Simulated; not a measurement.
# Dielectric response of AgBr (001) films

How well do thin rocksalt AgBr (001) films screen a perpendicular field?

Program: an electronic-structure code. Level of theory: plane-wave DFT, PBE, built-in PAW, in the first sound run; inputs show where later runs differ. Results are calculated unless marked as measured.

## 1. The starting structure

The cell holds 6 atoms: 3 Ag and 3 Br. Its edges and angles: a = 4.080 Å, b = 4.080 Å, c = 23.770 Å, α = 90.0°, β = 90.0°, γ = 90.0°. It derives from AgBr (rocksalt AgBr). Vacuum lies along c.

## 2. Relaxing the film, 6 atoms, units 3

The structure is relaxed first, because levels and dipoles at a surface follow the positions of the outer atoms.

Contents of input.yaml:

```yaml
crystal:
  lattice:
    - [4.08000613, 0.0, 0.0]
    - [0.0, 4.08000613, 0.0]
    - [0.0, 0.0, 23.77]
  atoms:
    - { symbol: Ag, position: [0.5, 0.5, 0.3786285233] }
    - { symbol: Br, position: [0.0, 0.0, 0.3786285233] }
    - { symbol: Ag, position: [0.0, 0.0, 0.5] }
    - { symbol: Br, position: [0.5, 0.5, 0.5] }
    - { symbol: Ag, position: [0.5, 0.5, 0.6213714767] }
    - { symbol: Br, position: [0.0, 0.0, 0.6213714767] }
kpoints:
  mp_grid: { grid: [6, 6, 1] }
hamiltonian:
  xc: pbe
scf:
  occupations: { method: fixed }
  convergence: { dr2_threshold: 1.0e-09 }
efield:
  axis: 3
  dipole_correction: true
  ramp_position: 0.97
  ramp_width: 0.06
relax:
  f_tol: 0.003
  max_steps: 100
output:
  write_potential: true
  write_density: true
  volumetric_format: npy
```

Command:

```console
> dft run input.yaml --threads 4 --pin off --max-ram 8192MiB --backend cpu --events-out ev --progress --plain --runs-dir out
```

Numbers of over 12 decimals in the logs are rounded to 6 here.

Log:

```text
Engine: dft, aarch64-unknown-linux-gnu
Pseudopotentials: kind: paw
Pseudopotential: Ag, paw, valence charge 19, recommended cutoff 420 eV (normal), Ag.paw
Pseudopotential: Br, paw, valence charge 7, recommended cutoff 420 eV (normal), Br.paw
Functional definition: PBE
  parameter kappa = 0.804
  parameter beta = 0.066725
  exchange = pbe_x(kappa = kappa, mu = beta*pi^2/3)
  correlation = pbe_c(beta = beta)
Crystal: 6 atoms, lattice volume = 395.686 Å³
Basis set: ecut = 420 eV, 7751 PW (Γ), exchange–correlation on 60×60×320 points (8 copies of the dense FFT grid, shifted against one another)
Bands: 47, of which v1, the nominal top of the filled ones, is band 39 counted from 1 (38 counted from 0)
Symmetry: 8 space group operations
k-points: 10 of 36
Non-local potential: Ag, projectors of the file, l = 0: 3, l = 1: 2, l = 2: 2, l = 3: 1
Non-local potential: Br, projectors of the file, l = 0: 2, l = 1: 2, l = 2: 2
PAW form: soft (Blöchl's): semilocal exchange-correlation on the pseudo side does not see the compensation charge
PAW one-centre angular grid: Ag, 590 points (default); XC on 64 Gauss nodes
PAW one-centre angular grid: Br, 110 points (default); XC on 64 Gauss nodes
Initial density: superposition of atomic densities (neutral atoms: chi_scale 0, normalization atom), corrected by the library's trained network
Initial wavefunctions: pseudopotential atomic-orbital guess
Functional: x = pbe(κ = 0.804, μ = 0.219515), c = pbe(β = 0.066725)
SCF iter   1: F=—  HF=-31122.839092 eV  |F-HF|=—  |Δ(HF+E_count)|=         —  Δρ=6.30e-4  dr2=1.81e-3  ethr=1.77e-3  p=0.000 e·Å  D=2.98e-14 V/Å  ΔV_dip=-0.00 eV  dr2_dipole=6.01e-11  V_vac-E_F(+/−)=5.13/5.13 eV  ⟨swp⟩=5.7  Hψ=1721  notcnv=0  defer=56
efield: sawtooth ramp at fractional position 0.9700 (set: `efield.ramp_position`, or a place that a band, a saddle search or an elastic batch's reference lends), width 0.0600; the density the first Hamiltonian is built on has a dipole p = 0.000 e·Å; the dipole correction subtracts the counter field D = 2.98e-14 V/Å, which shifts the + side's vacuum level by -0.00 eV against the − side's; the planar-averaged density in the ramp window peaks in size at 8.0e-6 e/Å³
preconditioner: auto → Resta (q_TF=auto, 2.081 Å⁻¹)  ε∞=3.3  [insulator: Δε(μ)=0.729 eV  Ē_g=8.966 eV  n_scr=58 (ndim 8)  ℏωp=13.7 eV  f_vac=0.605  ε∞_Penn≈3.3  vacuum switching on, ρ_ref=5.8e-3 e/Å³]
SCF iter   2: F=—  HF=-31122.844459 eV  |F-HF|=—  |Δ(HF+E_count)|=   5.37e-3  Δρ=3.37e-4  dr2=4.45e-4  ethr=2.32e-6  p=-0.000 e·Å  D=-1.89e-6 V/Å  ΔV_dip=0.00 eV  dr2_dipole=1.62e-12  V_vac-E_F(+/−)=5.12/5.12 eV  ⟨swp⟩=3.1  Hψ=1216  notcnv=0  defer=60
density mixer auto → msr1: gapped (density of states about μ 0.14 of a free-electron gas's, 58 screened modes)
SCF iter   3: F=—  HF=-31122.844634 eV  |F-HF|=—  |Δ(HF+E_count)|=   1.75e-4  Δρ=1.26e-4  dr2=6.77e-5  ethr=5.71e-7  p=-0.000 e·Å  D=-1.16e-6 V/Å  ΔV_dip=0.00 eV  dr2_dipole=3.05e-11  V_vac-E_F(+/−)=5.11/5.11 eV  ⟨swp⟩=2.1  Hψ=697  notcnv=0  defer=60
SCF iter   4: F=—  HF=-31122.844730 eV  |F-HF|=—  |Δ(HF+E_count)|=   9.57e-5  Δρ=3.82e-5  dr2=7.97e-6  ethr=8.68e-8  p=0.000 e·Å  D=7.61e-7 V/Å  ΔV_dip=-0.00 eV  dr2_dipole=2.98e-11  V_vac-E_F(+/−)=5.09/5.09 eV  ⟨swp⟩=2.0  Hψ=724  notcnv=0  defer=58
SCF iter   5: F=—  HF=-31122.844723 eV  |F-HF|=—  |Δ(HF+E_count)|=   6.91e-6  Δρ=1.99e-5  dr2=1.54e-6  ethr=1.02e-8  p=-0.000 e·Å  D=-1.68e-7 V/Å  ΔV_dip=0.00 eV  dr2_dipole=4.08e-12  V_vac-E_F(+/−)=5.09/5.09 eV  ⟨swp⟩=2.0  Hψ=742  notcnv=0  defer=53
SCF iter   6: F=—  HF=-31122.844923 eV  |F-HF|=—  |Δ(HF+E_count)|=   1.99e-4  Δρ=3.86e-6  dr2=6.55e-8  ethr=1.97e-9  p=0.000 e·Å  D=8.69e-8 V/Å  ΔV_dip=-0.00 eV  dr2_dipole=1.61e-13  V_vac-E_F(+/−)=5.09/5.09 eV  ⟨swp⟩=2.0  Hψ=704  notcnv=0  defer=49
SCF iter   7: F=—  HF=-31122.844923 eV  |F-HF|=—  |Δ(HF+E_count)|=   2.53e-7  Δρ=7.90e-7  dr2=2.93e-9  ethr=8.40e-11  p=-0.000 e·Å  D=-4.88e-8 V/Å  ΔV_dip=0.00 eV  dr2_dipole=8.01e-14  V_vac-E_F(+/−)=5.09/5.09 eV  ⟨swp⟩=2.0  Hψ=700  notcnv=0  defer=49
SCF iter   8: F=-31122.844923 eV  HF=-31122.844923 eV  |F-HF|=4.47e-10  |Δ(HF+E_count)|=   1.93e-9  Δρ=1.99e-7  dr2=2.06e-10  ethr=1.28e-12  p=0.000 e·Å  D=5.08e-9 V/Å  ΔV_dip=-0.00 eV  dr2_dipole=7.98e-15  V_vac-E_F(+/−)=5.09/5.09 eV  ⟨swp⟩=8.0  Hψ=2846  notcnv=0
SCF 1 converged in 8 iterations: F = -31122.844923 eV  dr2 = 2.06e-10
  greatest PAW one-centre occupation: 1.000 electrons in one spin orbital (limit 2), on the Ag atom at site 4 (counted from 0), in its partial waves of l = 0
relax step   1: F+E_penalty+E_count = -31122.84492281 eV  Δ(F+E_penalty+E_count) = +0.000e0 eV  max|allowed force component| = 2.561e-1 eV/Å  Δτ_max = 0.0000 Å  (8 SCF iters, accepted)
Initial density: handed on by an earlier stage of this run
Initial wavefunctions: those handed on with the density
iter 1 solved again at ethr=5.13e-5 eV; its pass at ethr=3.10e-3 eV (dr2=4.00e-2 eV) is discarded
SCF iter   1: F=—  HF=-31122.890276 eV  |F-HF|=—  |Δ(HF+E_count)|=         —  Δρ=1.52e-3  dr2=4.11e-2  ethr=5.13e-5  p=0.000 e·Å  D=5.08e-9 V/Å  ΔV_dip=-0.00 eV  dr2_dipole=1.81e-14  V_vac-E_F(+/−)=5.09/5.09 eV  ⟨swp⟩=2.0  Hψ=1712  notcnv=0  defer=58
efield: sawtooth ramp at fractional position 0.9700 (set: `efield.ramp_position`, or a place that a band, a saddle search or an elastic batch's reference lends), width 0.0600; the density the first Hamiltonian is built on has a dipole p = 0.000 e·Å; the dipole correction subtracts the counter field D = 5.08e-9 V/Å, which shifts the + side's vacuum level by -0.00 eV against the − side's; the planar-averaged density in the ramp window peaks in size at 2.7e-7 e/Å³
preconditioner: auto → Resta (q_TF=auto, 2.081 Å⁻¹)  ε∞=3.4  [insulator: Δε(μ)=0.721 eV  Ē_g=8.918 eV  n_scr=58 (ndim 8)  ℏωp=13.7 eV  f_vac=0.601  ε∞_Penn≈3.4  vacuum switching on, ρ_ref=5.8e-3 e/Å³]
SCF iter   2: F=—  HF=-31122.881507 eV  |F-HF|=—  |Δ(HF+E_count)|=   8.77e-3  Δρ=6.87e-4  dr2=4.78e-3  ethr=5.13e-5  p=0.000 e·Å  D=3.26e-8 V/Å  ΔV_dip=-0.00 eV  dr2_dipole=6.33e-15  V_vac-E_F(+/−)=5.30/5.30 eV  ⟨swp⟩=2.3  Hψ=640  notcnv=0  defer=60  κ⁻¹=1.0e0(r=1)
density mixer auto → broyden: gapped, where msr1 would fit the directions that read negative (density of states about μ 0.13 of a free-electron gas's, 58 screened modes)
SCF iter   3: F=—  HF=-31122.880326 eV  |F-HF|=—  |Δ(HF+E_count)|=   1.18e-3  Δρ=2.78e-4  dr2=4.68e-4  ethr=6.12e-6  p=0.000 e·Å  D=4.35e-8 V/Å  ΔV_dip=-0.00 eV  dr2_dipole=1.15e-14  V_vac-E_F(+/−)=5.35/5.35 eV  ⟨swp⟩=2.2  Hψ=651  notcnv=0  defer=60  κ⁻¹=1.7e-2(r=2)
[...]
SCF iter   4: F=—  HF=-31122.881472 eV  |F-HF|=—  |Δ(HF+E_count)|=   1.63e-5  Δρ=1.37e-5  dr2=9.12e-7  ethr=2.42e-8  p=-0.000 e·Å  D=-4.21e-8 V/Å  ΔV_dip=0.00 eV  dr2_dipole=9.26e-14  V_vac-E_F(+/−)=5.40/5.40 eV  ⟨swp⟩=2.1  Hψ=710  notcnv=0  defer=52  κ⁻¹=1.5e-3(r=3)
SCF iter   5: F=—  HF=-31122.881660 eV  |F-HF|=—  |Δ(HF+E_count)|=   1.88e-4  Δρ=8.34e-6  dr2=2.03e-7  ethr=1.17e-9  p=0.000 e·Å  D=2.32e-9 V/Å  ΔV_dip=-0.00 eV  dr2_dipole=2.98e-14  V_vac-E_F(+/−)=5.40/5.40 eV  ⟨swp⟩=2.0  Hψ=665  notcnv=0  defer=50  κ⁻¹=1.5e-4(r=4)
SCF iter   6: F=—  HF=-31122.881661 eV  |F-HF|=—  |Δ(HF+E_count)|=   8.79e-8  Δρ=1.46e-6  dr2=9.26e-9  ethr=2.60e-10  p=-0.000 e·Å  D=-4.44e-8 V/Å  ΔV_dip=0.00 eV  dr2_dipole=2.76e-14  V_vac-E_F(+/−)=5.40/5.40 eV  ⟨swp⟩=2.0  Hψ=664  notcnv=0  defer=50  κ⁻¹=1.6e-5(r=5)
SCF iter   7: F=—  HF=-31122.881661 eV  |F-HF|=—  |Δ(HF+E_count)|=   5.02e-9  Δρ=7.68e-7  dr2=2.05e-9  ethr=1.28e-12  p=-0.000 e·Å  D=-1.77e-8 V/Å  ΔV_dip=0.00 eV  dr2_dipole=9.11e-15  V_vac-E_F(+/−)=5.40/5.40 eV  ⟨swp⟩=8.6  Hψ=2873  notcnv=0  κ⁻¹=1.5e-6(r=6)
SCF iter   8: F=-31122.881661 eV  HF=-31122.881661 eV  |F-HF|=3.64e-11  |Δ(HF+E_count)|=   1.46e-9  Δρ=1.43e-7  dr2=8.51e-11  ethr=1.28e-12  p=0.000 e·Å  D=1.34e-8 V/Å  ΔV_dip=-0.00 eV  dr2_dipole=7.99e-15  V_vac-E_F(+/−)=5.40/5.40 eV  ⟨swp⟩=8.0  Hψ=2653  notcnv=0
SCF 3 converged in 8 iterations: F = -31122.881661 eV  dr2 = 8.51e-11
relax step   3: F+E_penalty+E_count = -31122.88166052 eV  Δ(F+E_penalty+E_count) = -1.294e-3 eV  max|allowed force component| = 4.303e-3 eV/Å  Δτ_max = 0.0278 Å  (8 SCF iters, accepted)
SCF iter   1: F=—  HF=-31122.881501 eV  |F-HF|=—  |Δ(HF+E_count)|=         —  Δρ=6.10e-5  dr2=1.71e-5  ethr=8.71e-7  p=0.000 e·Å  D=1.34e-8 V/Å  ΔV_dip=-0.00 eV  dr2_dipole=5.04e-15  V_vac-E_F(+/−)=5.40/5.40 eV  ⟨swp⟩=3.9  Hψ=1030  notcnv=0  defer=60
efield: sawtooth ramp at fractional position 0.9700 (set: `efield.ramp_position`, or a place that a band, a saddle search or an elastic batch's reference lends), width 0.0600; the density the first Hamiltonian is built on has a dipole p = 0.000 e·Å; the dipole correction subtracts the counter field D = 1.34e-8 V/Å, which shifts the + side's vacuum level by -0.00 eV against the − side's; the planar-averaged density in the ramp window peaks in size at 2.3e-7 e/Å³
preconditioner: auto → Resta (q_TF=auto, 2.081 Å⁻¹)  ε∞=3.3  [insulator: Δε(μ)=0.850 eV  Ē_g=8.953 eV  n_scr=58 (ndim 8)  ℏωp=13.7 eV  f_vac=0.599  ε∞_Penn≈3.3  vacuum switching on, ρ_ref=5.8e-3 e/Å³]
SCF iter   2: F=—  HF=-31122.881501 eV  |F-HF|=—  |Δ(HF+E_count)|=   2.13e-7  Δρ=3.09e-5  dr2=3.32e-6  ethr=2.19e-8  p=0.000 e·Å  D=2.33e-8 V/Å  ΔV_dip=-0.00 eV  dr2_dipole=9.77e-14  V_vac-E_F(+/−)=5.40/5.40 eV  ⟨swp⟩=2.0  Hψ=737  notcnv=0  defer=58  κ⁻¹=1.0e0(r=1)
density mixer auto → broyden: gapped, where msr1 would fit the directions that read negative (density of states about μ 0.11 of a free-electron gas's, 58 screened modes)
SCF iter   3: F=—  HF=-31122.881687 eV  |F-HF|=—  |Δ(HF+E_count)|=   1.86e-4  Δρ=7.95e-6  dr2=2.29e-7  ethr=4.25e-9  p=-0.000 e·Å  D=-4.94e-8 V/Å  ΔV_dip=0.00 eV  dr2_dipole=1.27e-14  V_vac-E_F(+/−)=5.40/5.40 eV  ⟨swp⟩=2.0  Hψ=626  notcnv=0  defer=47  κ⁻¹=3.3e-2(r=2)
SCF iter   4: F=—  HF=-31122.881687 eV  |F-HF|=—  |Δ(HF+E_count)|=   4.52e-8  Δρ=1.90e-6  dr2=9.65e-9  ethr=2.94e-10  p=-0.000 e·Å  D=-2.83e-8 V/Å  ΔV_dip=0.00 eV  dr2_dipole=3.25e-15  V_vac-E_F(+/−)=5.40/5.40 eV  ⟨swp⟩=2.0  Hψ=693  notcnv=0  defer=47  κ⁻¹=7.2e-4(r=3)
SCF iter   5: F=-31122.881687 eV  HF=-31122.881687 eV  |F-HF|=1.03e-9  |Δ(HF+E_count)|=   6.89e-9  Δρ=5.23e-7  dr2=7.09e-10  ethr=1.28e-12  p=-0.000 e·Å  D=-4.02e-8 V/Å  ΔV_dip=0.00 eV  dr2_dipole=3.68e-14  V_vac-E_F(+/−)=5.40/5.40 eV  ⟨swp⟩=8.6  Hψ=2942  notcnv=0
SCF 4 converged in 5 iterations: F = -31122.881687 eV  dr2 = 7.09e-10
  greatest PAW one-centre occupation: 1.000 electrons in one spin orbital (limit 2), on the Ag atom at site 0 (counted from 0), in its partial waves of l = 0
relax step   4: F+E_penalty+E_count = -31122.88168666 eV  Δ(F+E_penalty+E_count) = -2.614e-5 eV  max|allowed force component| = 7.102e-4 eV/Å  Δτ_max = 0.0044 Å  (5 SCF iters, accepted)
NSCF: frozen V_eff on 10 k-points
the band table was solved once a step of the walk had ended and its energy, with any forces and stress, was formed, with the checks that follow a solve (2749 applications of the Hamiltonian). They found nothing against the state; the energy, forces and stress were not computed again (output.eigenvalues in the input reference)
WARN: The output density's exchange-correlation potential varies sharply where the density is thin. Do not read a vacuum level from v_tot or v_xc, or from such a field of the output density. On a cell that repeats whose density bears no net charge and no dipole along the vacuum's axis use v_es (v_loc + v_h of the components); under efield.dipole_correction with no amplitude use v_es + v_field, which holds any externa [...]
SCF converged after 5 iterations
Stability not checked: this state was not tested for a lower state beside it, because the mixer in use, unlike msr1, does not test its closes by its own steps (another_mixer; see scf.mixing.algorithm and scf.lower_state_search)
Free energy (F): -31122.881687 eV
Harris-Foulkes:  -31122.881687 eV  (|F-HF|=1.03e-9)
Internal energy: -31122.881687 eV  (E = F + TS)
E sigma→0 (E₀):  -31122.881687 eV
Fermi energy:    -0.536578 eV
Dipole field:    D = 0.000000 V/Å  (p = 0.000000 e·Å, saw-weighted, corrected)
Work function:   Φ+ = 5.4047 eV   Φ− = 5.4047 eV
Levels:          The Fermi level and band energies are counted from a zero that moves with the ramp; work functions are not
--- Per-component energies (eV) ---
  E_band       = -1760.658946
  E_kinetic    = 1981.412794
  E_local      = -65182.431638  (includes V_loc(G=0)·N_el)
  E_nonlocal   = 461.624404
  E_hartree    = 31634.403419
  E_xc         = -1340.242019
  E_vxc        = -1004.776254  (∫ρ·V_xc dr)
  E_paw        = -18456.523423  (= ΣΔE_a)
  E_vpaw       = -1285.294836  (= ΣTr[D̂ρ^β])
  E_aug_tail   = 0.000942  (compensation charges beyond the density's cutoff)
  E_efield     = 0.000000  (sawtooth field / dipole correction)
  E_vefield    = 0.000000  (∫n·V_field dr)
  E_ewald      = 19778.873834
  E_smearing   = -0.000000  (= −TS)
  E_closure    = 0.000000  (closes the sum)
  Σ components = -31122.881687   (vs F -31122.881687, Δ=0.00e0)
--- Forces (eV/Å), atoms counted from 1 ---
  atom   1  Ag     0.00000000     0.00000000     0.00071020
  atom   2  Br     0.00000000     0.00000000    -0.00021786
  atom   3  Ag    -0.00000000     0.00000000     0.00000026
  atom   4  Br    -0.00000000     0.00000000    -0.00000043
  atom   5  Ag    -0.00000000     0.00000000    -0.00070989
  atom   6  Br     0.00000000     0.00000000     0.00021769
  max |Σ_I F_I| component: 3.58e-8 eV/Å
--- Band table (eV; the first three rows and the last of 10) ---
  k-point 0: bands = [... 35 lower, -2.3393, -2.3393, -2.2627, -1.9952, 0.3134, 1.2799, 1.5247, 4.3528, ... 4 higher]
  k-point 1: bands = [... 35 lower, -1.8562, -1.7664, -1.7552, -1.5639, 1.1828, 1.8400, 2.1138, 4.4355, ... 4 higher]
  k-point 2: bands = [... 35 lower, -1.3902, -1.1423, -0.9623, -0.9085, 2.6909, 2.9280, 3.2664, 4.3484, ... 4 higher]
  k-point 9: bands = [... 35 lower, -2.8036, -2.5569, -2.3164, -2.0913, 1.0672, 1.8300, 1.8407, 6.1988, ... 4 higher]
--- Relaxed structure (4 steps of the walk, 4 accepted, 0 SCFs on fresh bases) ---
  F+E_penalty+E_count = -31122.88168666 eV   max|allowed force component| = 7.102e-4 eV/Å
  atoms:
    - { symbol: Ag, position: [0.5, 0.5, 0.379249] }
    - { symbol: Br, position: [0, 0.0, 0.372520] }
    - { symbol: Ag, position: [0, 0.0, 0.500000] }
    - { symbol: Br, position: [0.5, 0.5, 0.500000] }
    - { symbol: Ag, position: [0.5, 0.5, 0.620751] }
    - { symbol: Br, position: [0, 0.0, 0.627480] }
```

The job ended after 15 s (4 threads of Arm Neoverse V1, shared host; peak memory 0.74 GiB; 56 s of CPU time).

Step by step:

```tsv
step	energy less that of the first step (eV)	largest force component (eV/Å)
1	0.0000	0.2561
2	-0.0354	0.0434
3	-0.0367	0.0043
4	-0.0368	0.0007
```

Forces are held to the 8 operations that the run works with; a distortion that breaks them can't arise in this run.

The atoms that moved most (Å):

```tsv
atom	dx	dy	dz	length
Br6	0.000	0.000	0.145	0.145
Br2	0.000	0.000	-0.145	0.145
Ag1	0.000	0.000	0.015	0.015
Ag5	0.000	0.000	-0.015	0.015
```

Final coordinates:

```xyz
6
Lattice="4.0800 0.0000 0.0000 0.0000 4.0800 0.0000 0.0000 0.0000 23.7700" Properties=species:S:1:pos:R:3
Ag    2.0400    2.0400    9.0147
Br    0.0000    0.0000    8.8548
Ag    0.0000    0.0000   11.8850
Br    2.0400    2.0400   11.8850
Ag    2.0400    2.0400   14.7553
Br    0.0000    0.0000   14.9152
```

Numbers from this step:

```yaml
gap_on_the_k_mesh: 0.8500 eV
dipole_along_the_normal: 3.13e-7 e·Å
ionisation_energy_upper_face: 5.405 eV
electron_affinity_upper_face: 4.555 eV
```

Running mean over 2.885 Å of the planar mean; the ramp of the sawtooth is left out. The electron's electrostatic potential energy less the highest filled level by z:

z (Å), electron's electrostatic potential energy less the highest filled level (eV) and a bar from the least value:
```
      3.0       5.40 ##############################
      3.5       5.40 ##############################
      4.0       5.40 ##############################
      4.5       5.40 ##############################
      5.0       5.40 ##############################
      5.5       5.39 ##############################
      6.0       5.33 ##############################
      6.5       5.06 #############################
      7.0       3.83 ########################
      7.5       1.10 ###############
      8.0      -1.49 #####
      8.5      -2.59 #
      9.0      -2.83 
      9.5      -2.82 #
     10.0      -2.57 #
     10.5      -2.49 ##
     11.0      -2.76 #
     11.5      -2.95 
     12.0      -2.97 
     12.5      -2.90 
     13.0      -2.61 #
     13.5      -2.48 ##
     14.0      -2.69 #
     14.5      -2.85 
     15.0      -2.77 #
     15.5      -2.26 ###
     16.0      -0.44 #########
     16.5       2.47 ###################
     17.0       4.60 ###########################
     17.5       5.23 #############################
     18.0       5.37 ##############################
     18.5       5.40 ##############################
     19.0       5.40 ##############################
     19.5       5.40 ##############################
     20.0       5.40 ##############################
     20.5       5.40 ##############################
```

The relaxation took 4 steps and lowered the energy by 0.037 eV; the largest force on the free atoms ends at 7.1e-4 eV/Å.

The gap is 0.85 eV, with the valence edge 5.40 eV and the conduction edge 4.55 eV under the upper vacuum level.

(Part 1 of 5 ends here.)

[Logs are printed without paths, hosts, clocks, repeated set-up lines and the standing remarks that a program may print on its own settings, such as how far it seeks lower states.]

[Hosts, paths, dates, database ids (printed as entryN), source tags and the programs' standing remarks are cut or masked in the printed files.]

[Maps of the electrostatic potential energy from the program leave out the sawtooth potential of an applied field or a dipole correction, so their vacuum need not be flat; planar profiles and work functions include it.]
